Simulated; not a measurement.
# Cs2CdPbCl6 (ordered model alloy, started on the CsPbCl3 lattice) (P4/mmm): band gap by G0W0 on LDA

Wanted: the gap of Cs2CdPbCl6 (ordered model alloy, started on the CsPbCl3 lattice) (P4/mmm) with a many-body correction, and the time that it takes.

Main program and level: unnamed code; LDA, then G0W0 on it, plane waves, PAW.

**1. Set-up**

It takes space group P4/mmm (No. 123, tetragonal). Conventional cell: a = 7.922 Å, b = 7.922 Å, c = 5.602 Å, α = 90.00°, β = 90.00°, γ = 90.00°. Cs has 12 Cl at 3.96 Å nearest. Nearest to Cd lie 6 Cl at 2.80 Å. Pb has 6 Cl at 2.80 Å nearest. Cl has 1 Pb at 2.80 Å and 1 Cd at 2.80 Å and 4 Cs at 3.96 Å nearest. Cl has 2 Cd at 2.80 Å and 4 Cs at 3.96 Å nearest. Nearest to Cl lie 2 Pb at 2.80 Å and 4 Cs at 3.96 Å. It derives from CsPbCl3. Farther neighbours and most contacts between anions are not listed.

The start is a generated structure, not a measured one. Spin-orbit coupling is left out unless a step names it.

The logs state that the PAW files were generated under PBE.

**2. Relaxation**

The structure is relaxed first.

This step: DFT, LDA, plane waves, PAW; PAW set soft_1.

input.yaml

```yaml
crystal:
  lattice:
    - [-5.6016001259, 5.6016001259, 5.6016001259]
    - [5.6016001259, -5.6016001259, 5.6016001259]
    - [5.6016001259, 5.6016001259, -5.6016001259]
  atoms:
    - { symbol: Cs, position: [0.0, 0.0, 0.0] }
    - { symbol: Cs, position: [0.5, 0.5, 0.0] }
    - { symbol: Cs, position: [0.5, 0.0, 0.5] }
    - { symbol: Cs, position: [0.0, 0.5, 0.5] }
    - { symbol: Cd, position: [0.5, 0.5, 0.5] }
    - { symbol: Pb, position: [0.0, 0.0, 0.5] }
    - { symbol: Cd, position: [0.0, 0.5, 0.0] }
    - { symbol: Pb, position: [0.5, 0.0, 0.0] }
    - { symbol: Cl, position: [0.25, 0.25, 0.5] }
    - { symbol: Cl, position: [0.75, 0.75, 0.5] }
    - { symbol: Cl, position: [0.75, 0.25, 0.0] }
    - { symbol: Cl, position: [0.25, 0.75, 0.0] }
    - { symbol: Cl, position: [0.5, 0.25, 0.25] }
    - { symbol: Cl, position: [0.0, 0.75, 0.25] }
    - { symbol: Cl, position: [0.0, 0.25, 0.75] }
    - { symbol: Cl, position: [0.5, 0.75, 0.75] }
    - { symbol: Cl, position: [0.25, 0.5, 0.25] }
    - { symbol: Cl, position: [0.75, 0.0, 0.25] }
    - { symbol: Cl, position: [0.75, 0.5, 0.75] }
    - { symbol: Cl, position: [0.25, 0.0, 0.75] }
kpoints:
  mp_grid: { grid: [2, 2, 2] }
hamiltonian:
  xc: lda
  pseudopotentials: { kind: paw, paw: { folder: soft_1 }, xc_functional: pbe }
scf:
  occupations: { method: fermi_dirac, width: 0.02 }
relax:
  f_tol: 0.02
  max_steps: 100
  cell: {}
```

The run is started by

```console
> dft run input.yaml --threads 4 --pin off --max-ram 17510MiB --backend cpu --events-out ev --progress --plain --runs-dir out
```

Numbers of over 12 decimals in the logs are rounded to 6 here.

The log of the run:

```text
Engine: dft, aarch64-unknown-linux-gnu
Pseudopotentials: kind: paw
Pseudopotential: Cs, paw, valence charge 9, recommended cutoff 420 eV (normal), soft_1/Cs.paw
Pseudopotential: Cd, paw, valence charge 20, recommended cutoff 420 eV (normal), soft_1/Cd.paw
Pseudopotential: Pb, paw, valence charge 14, recommended cutoff 420 eV (normal), soft_1/Pb.paw
Pseudopotential: Cl, paw, valence charge 7, recommended cutoff 420 eV (normal), soft_1/Cl.paw
Functional definition: SPW92
  exchange = slater_x
  correlation = pw_c
Crystal: 20 atoms, lattice volume = 703.066 Å³
Basis set: ecut = 420 eV, 13811 PW (Γ)
Bands: 114, of which v1, the nominal top of the filled ones, is band 94 counted from 1 (93 counted from 0)
Symmetry: 32 space group operations
Space group: P4/mmm (ITA 123), of the structure as read, at distance tolerance 8.9e-5 Å
k-points: 4 of 8
Non-local potential: Cs, projectors of the file, l = 0: 3, l = 1: 2, l = 2: 2, l = 3: 2
Non-local potential: Cd, projectors of the file, l = 0: 3, l = 1: 2, l = 2: 2, l = 3: 1
Non-local potential: Pb, projectors of the file, l = 0: 2, l = 1: 2, l = 2: 2, l = 3: 1
Non-local potential: Cl, projectors of the file, l = 0: 2, l = 1: 2, l = 2: 1
PAW form: soft (Blöchl's): semilocal exchange-correlation on the pseudo side does not see the compensation charge
PAW frozen core: Cs, regenerated for the run's functional, and the local potential with it (the file was generated under x = pbe(κ = 0.804, μ = 0.219515), c = pbe(β = 0.066725))
PAW frozen core: Cd, regenerated for the run's functional, and the local potential with it (the file was generated under x = pbe(κ = 0.804, μ = 0.219515), c = pbe(β = 0.066725))
PAW frozen core: Pb, regenerated for the run's functional, and the local potential with it (the file was generated under x = pbe(κ = 0.804, μ = 0.219515), c = pbe(β = 0.066725))
PAW frozen core: Cl, regenerated for the run's functional, and the local potential with it (the file was generated under x = pbe(κ = 0.804, μ = 0.219515), c = pbe(β = 0.066725))
PAW one-centre angular grid: Cs, 194 points (default); XC on 64 Gauss nodes
PAW one-centre angular grid: Cd, 590 points (default); XC on 64 Gauss nodes
PAW one-centre angular grid: Pb, 590 points (default); XC on 64 Gauss nodes
PAW one-centre angular grid: Cl, 110 points (default); XC on 64 Gauss nodes
Initial density: superposition of atomic densities (chi_scale 0.1, normalization cell, long waves kept (reshape's long-wave potential 0.09 eV rms))
Initial wavefunctions: pseudopotential atomic-orbital guess
Functional: x = slater, c = lda
SCF iter   1: F=—  HF=-74030.641955 eV  |F-HF|=—  |Δ(HF+E_count)|=         —  Δρ=4.40e-2  dr2=3.00e1  ethr=3.10e-3  ⟨swp⟩=8.5  Hψ=2127  notcnv=0  defer=23
preconditioner: auto → LDOS  [insulator: Δε(μ)=0.295 eV  Ē_g=11.839 eV  σ=0.020 eV  W_gap=0.50  n_scr=134 (ndim 8)  ℏωp=17.9 eV  f_vac=0.025  D(μ)=6.25/eV (n_scr^D=18)  ε∞_Penn≈3.3  β→1.0]
SCF iter   2: F=—  HF=-74029.812506 eV  |F-HF|=—  |Δ(HF+E_count)|=   8.29e-1  Δρ=5.48e-2  dr2=2.48e1  ethr=3.10e-3  ⟨swp⟩=5.8  Hψ=1204  notcnv=0  defer=52
preconditioner: auto → Resta (q_TF=auto, 2.190 Å⁻¹)  ε∞=3.1  [insulator: Δε(μ)=1.754 eV  Ē_g=12.686 eV  σ=0.020 eV  W_gap=1.00  n_scr=134 (ndim 8)  ℏωp=18.4 eV  f_vac=0.044  D(μ)=0.00/eV (n_scr^D=0)  ε∞_Penn≈3.1  β→0.5]
SCF iter   3: F=—  HF=-74020.766449 eV  |F-HF|=—  |Δ(HF+E_count)|=    9.05e0  Δρ=5.39e-3  dr2=3.07e-1  ethr=3.10e-3  ⟨swp⟩=4.2  Hψ=1188  notcnv=0  defer=59
SCF iter   4: F=—  HF=-74020.670073 eV  |F-HF|=—  |Δ(HF+E_count)|=   9.64e-2  Δρ=2.12e-3  dr2=5.74e-2  ethr=1.64e-4  ⟨swp⟩=3.8  Hψ=724  notcnv=0  defer=55
SCF iter   5: F=—  HF=-74020.652533 eV  |F-HF|=—  |Δ(HF+E_count)|=   1.75e-2  Δρ=6.33e-4  dr2=4.68e-3  ethr=3.05e-5  ⟨swp⟩=3.5  Hψ=782  notcnv=0  defer=55
SCF iter   6: F=—  HF=-74020.651901 eV  |F-HF|=—  |Δ(HF+E_count)|=   6.32e-4  Δρ=2.18e-4  dr2=3.74e-4  ethr=2.49e-6  ⟨swp⟩=2.5  Hψ=693  notcnv=0  defer=55
SCF iter   7: F=—  HF=-74020.651911 eV  |F-HF|=—  |Δ(HF+E_count)|=   1.03e-5  Δρ=5.47e-5  dr2=2.90e-5  ethr=1.99e-7  ⟨swp⟩=2.2  Hψ=751  notcnv=0  defer=55
SCF iter   8: F=—  HF=-74020.652302 eV  |F-HF|=—  |Δ(HF+E_count)|=   3.90e-4  Δρ=1.63e-5  dr2=2.45e-6  ethr=1.54e-8  ⟨swp⟩=2.0  Hψ=659  notcnv=0  defer=55
SCF iter   9: F=—  HF=-74020.652302 eV  |F-HF|=—  |Δ(HF+E_count)|=   1.18e-7  Δρ=3.37e-6  dr2=1.33e-7  ethr=1.30e-9  ⟨swp⟩=2.0  Hψ=729  notcnv=0  defer=55
SCF iter  10: F=-74020.652302 eV  HF=-74020.652302 eV  |F-HF|=3.04e-9  |Δ(HF+E_count)|=   1.84e-8  Δρ=1.04e-6  dr2=1.61e-8  ethr=5.32e-11  ⟨swp⟩=4.8  Hψ=1473  notcnv=0
SCF 1 converged in 10 iterations: F = -74020.652302 eV  dr2 = 1.61e-8
  greatest PAW one-centre occupation: 1.000 electrons in one spin orbital (limit 2), on the Cd atom at site 6 (counted from 0), in its partial waves of l = 0
relax step   1: F+E_penalty+E_count = -74020.65230168 eV  Δ(F+E_penalty+E_count) = +0.000e0 eV  max|allowed force component| = 7.959e-1 eV/Å  Δτ_max = 0.0000 Å  P = -3.578 GPa  Ω = 703.066 Å³  (10 SCF iters, dr2 threshold 1.00e-7 eV, accepted)
[...]
relax step   2: F+E_penalty+E_count = -74022.30659015 eV  Δ(F+E_penalty+E_count) = -1.654e0 eV  max|allowed force component| = 2.098e-1 eV/Å  Δτ_max = 0.1068 Å  P = -1.683 GPa  Ω = 634.978 Å³  energy of the carried Pulay correction = +3.633e-3 eV  (6 SCF iters, dr2 threshold 2.00e-6 eV, accepted)
[...]
relax step   3: F+E_penalty+E_count = -74022.42585690 eV  Δ(F+E_penalty+E_count) = -1.193e-1 eV  max|allowed force component| = 2.031e-1 eV/Å  Δτ_max = 0.0340 Å  P = +1.416 GPa  Ω = 581.176 Å³  energy of the carried Pulay correction = +6.816e-3 eV  (6 SCF iters, dr2 threshold 2.00e-6 eV, accepted)
[...]
relax step   4: F+E_penalty+E_count = -74022.52532759 eV  Δ(F+E_penalty+E_count) = -9.947e-2 eV  max|allowed force component| = 4.744e-2 eV/Å  Δτ_max = 0.0181 Å  P = -0.147 GPa  Ω = 604.359 Å³  energy of the carried Pulay correction = +5.407e-3 eV  (6 SCF iters, dr2 threshold 2.00e-6 eV, accepted)
[...]
relax step   5: F+E_penalty+E_count = -74022.52765451 eV  Δ(F+E_penalty+E_count) = -2.327e-3 eV  max|allowed force component| = 1.384e-2 eV/Å  Δτ_max = 0.0057 Å  P = -0.014 GPa  Ω = 602.315 Å³  energy of the carried Pulay correction = +5.529e-3 eV  (5 SCF iters, dr2 threshold 1.41e-7 eV, accepted)
[...]
relax step   6: F+E_penalty+E_count = -74022.52297192 eV  Δ(F+E_penalty+E_count) = +4.683e-3 eV  max|allowed force component| = 1.381e-2 eV/Å  Δτ_max = 0.0000 Å  P = -0.018 GPa  Ω = 602.315 Å³  stress off target by 4.30e-2 GPa  SCF on the basis re-selected at this cell (its energy is not comparable with the rows above)  (6 SCF iters)
basis re-selected at this cell: Δ(F+E_penalty+E_count) = +4.683e-3 eV, ΔP = -0.004 GPa vs the last step (what re-selecting the basis moved, of the pressure what is left beyond the Pulay correction that the steps carried, after the strain that the cell walked since its last selection, with what the two solves' SCF thresholds leave and, on support functions, any second-order correction that the steps lacked; it is no measure of the basis error at this ecutwfc). The dense FFT grid was sized anew with the basis: this SCF ran on 64×64×64 points, the steps before it on 72×72×72, so part of this shift can come from that change (see relax.cell in the input reference). [rest of the remark cut]
SCF converged after 6 iterations
Free energy (F): -74022.522972 eV
Harris-Foulkes:  -74022.522972 eV  (|F-HF|=5.82e-11)
Internal energy: -74022.522972 eV  (E = F + TS)
E sigma→0 (E₀):  -74022.522972 eV
Fermi energy:    5.572702 eV
--- Per-component energies (eV) ---
  E_band       = -1681.375133
  E_kinetic    = 3880.340019
  E_local      = -16736.709143  (includes V_loc(G=0)·N_el)
  E_nonlocal   = 1372.646855
  E_hartree    = 7081.630723
  E_xc         = -2713.399428
  E_vxc        = -2620.690059  (∫ρ·V_xc dr)
  E_paw        = -55187.953113  (= ΣΔE_a)
  E_vpaw       = -1740.226501  (= ΣTr[D̂ρ^β])
  E_aug_tail   = 0.001958  (compensation charges beyond the density's cutoff)
  E_ewald      = -11723.826874
  E_core_change = 4.746032  (= ΣΔE_core)
  E_smearing   = -0.000000  (= −TS)
  E_closure    = -0.000000  (closes the sum)
  Σ components = -74022.522972   (vs F -74022.522972, Δ=0.00e0)
--- Forces (eV/Å), atoms counted from 1 ---
  atom   1  Cs     0.00000000     0.00000000     0.00000000
  atom   2  Cs     0.00000000     0.00000000     0.00000000
  atom   3  Cs     0.00000000     0.00000000     0.00000000
  atom   4  Cs     0.00000000     0.00000000     0.00000000
  atom   5  Cd    -0.00000000     0.00000000    -0.00000000
  atom   6  Pb     0.00000000     0.00000000    -0.00000000
  atom   7  Cd    -0.00000000     0.00000000     0.00000000
  atom   8  Pb     0.00000000     0.00000000     0.00000000
  atom   9  Cl    -0.00000000     0.00000000    -0.01381004
  atom  10  Cl     0.00000000    -0.00000000     0.01381004
  atom  11  Cl    -0.00000000     0.00000000    -0.01381004
  atom  12  Cl     0.00000000    -0.00000000     0.01381004
  atom  13  Cl    -0.01381004    -0.00000000    -0.00000000
  atom  14  Cl     0.01381004     0.00000000    -0.00000000
  atom  15  Cl    -0.01381004    -0.00000000    -0.00000000
  atom  16  Cl     0.01381004     0.00000000     0.00000000
  atom  17  Cl    -0.00000000    -0.00000000    -0.00000000
  atom  18  Cl    -0.00000000    -0.00000000    -0.00000000
  atom  19  Cl    -0.00000000    -0.00000000    -0.00000000
  atom  20  Cl    -0.00000000    -0.00000000    -0.00000000
  max |Σ_I F_I| component: 6.94e-18 eV/Å
--- Stress (GPa, compression-positive) ---
       -0.004925       0.000000      -0.000000
        0.000000      -0.043041      -0.000000
        0.000000      -0.000000      -0.004925
  P = ⅓ Tr σ = -0.0176 GPa (-0.176 kbar)
--- Relaxed structure (5 steps of the walk, 5 accepted, 1 SCFs on fresh bases) ---
  F+E_penalty+E_count = -74022.52297192 eV   max|allowed force component| = 1.381e-2 eV/Å   (the final SCF, on the basis selected at the relaxed cell)
  cell:  # Å, volume = 602.3153 Å³
    - [-5.283728, 5.393653, 5.283728]
    - [5.283728, -5.393653, 5.283728]
    - [5.283728, 5.393653, -5.283728]
  atoms:
    - { symbol: Cs, position: [-8.361456155146116e-19, -1.378091847792601e-18, -5.419462322779893e-19] }
    - { symbol: Cs, position: [0.5, 0.5, -5.419462322779893e-19] }
    - { symbol: Cs, position: [0.500000, -1.378091847792601e-18, 0.500000] }
    - { symbol: Cs, position: [-8.361456155146112e-19, 0.5, 0.5] }
    - { symbol: Cd, position: [0.5, 0.5, 0.5] }
    - { symbol: Pb, position: [-2.7755575615628914e-17, 0.0, 0.5] }
    - { symbol: Cd, position: [2.7755575615628914e-17, 0.5, 2.7755575615628914e-17] }
    - { symbol: Pb, position: [0.5, 0.0, -2.7755575615628914e-17] }
    - { symbol: Cl, position: [0.261458, 0.261458, 0.5] }
    - { symbol: Cl, position: [0.738542, 0.738542, 0.5] }
    - { symbol: Cl, position: [0.761458, 0.261458, -5.551115123125783e-17] }
    - { symbol: Cl, position: [0.238542, 0.738542, 5.551115123125783e-17] }
    - { symbol: Cl, position: [0.5, 0.261458, 0.261458] }
    - { symbol: Cl, position: [5.551115123125783e-17, 0.738542, 0.238542] }
    - { symbol: Cl, position: [-5.551115123125783e-17, 0.261458, 0.761458] }
    - { symbol: Cl, position: [0.5, 0.738542, 0.738542] }
    - { symbol: Cl, position: [0.250000, 0.5, 0.25] }
    - { symbol: Cl, position: [0.75, 0.0, 0.250000] }
    - { symbol: Cl, position: [0.75, 0.5, 0.75] }
    - { symbol: Cl, position: [0.250000, 0.0, 0.75] }
```

Elapsed: 31 s, on 4 threads of Arm Neoverse V1, shared host; peak memory 1.7 GiB.

The steps of the relaxation:

```csv
step,energy less that of the first step (eV),largest force component (eV/Å),pressure (GPa),volume (Å³)
1,0.0000,0.7960,-3.58,703.07
2,-1.6543,0.2098,-1.68,634.98
3,-1.7736,0.2031,1.42,581.18
4,-1.8730,0.0474,-0.15,604.36
5,-1.8754,0.0138,-0.01,602.32
6*,-1.8707,0.0138,-0.02,602.32
```

Relaxation steps marked * repeat the geometry before them on a plane-wave basis chosen anew for their cell, so energy and pressure can jump there.

The run keeps the 32 symmetry operations that it works with, so distortions that break them were not tested.

```csv
cell as run,before,after,change
a (Å),9.702,9.216,-5.0 %
b (Å),9.702,9.216,-5.0 %
c (Å),9.702,9.216,-5.0 %
α (°),109.47,110.03,+0.5 %
β (°),109.47,108.36,-1.0 %
γ (°),109.47,110.03,+0.5 %
volume (Å³/atom),35.15,30.12,-14.3 %
```

The atoms that moved most (Å, as changes of fractional coordinates times the final cell):

```csv
atom,dx,dy,dz,length
Cl13,0.121,0.000,0.000,0.121
Cl11,0.000,0.000,0.121,0.121
Cl9,0.000,0.000,0.121,0.121
Cl15,0.121,0.000,0.000,0.121
Cl12,0.000,0.000,-0.121,0.121
Cl14,-0.121,0.000,0.000,0.121
Cl16,-0.121,0.000,0.000,0.121
Cl10,0.000,0.000,-0.121,0.121
```

[end of part 1 of 2]

[Paths, hosts, dates, memory and timing lines, banners, echoed tables and standing remarks are left out of the program output.]

[Logs are printed without paths, hosts, clocks, repeated set-up lines and the standing remarks that a program may print on its own settings, such as how far it seeks lower states.]

[Runs of the session that timed out or met a known fault of the program may be left out.]

[Cells called generated may have been cut or substituted from an entry of the Crystallography Open Database or the Materials Project.]

[Hosts, paths, dates, database ids (printed as entryN), source tags and the programs' standing remarks are cut or masked in the printed files.]

[Where an RPA ε∞ is given, it is that of the G0W0 mesh and is not shown converged in it. Names of k-points follow the symmetry that the program found, which can be lower than the space group named. Band edges on a path are those of the sampled points; other points can move an edge, and change direct to indirect where valleys lie close.]

[Hybrid gaps are those of their k-mesh and are not shown converged in it.]
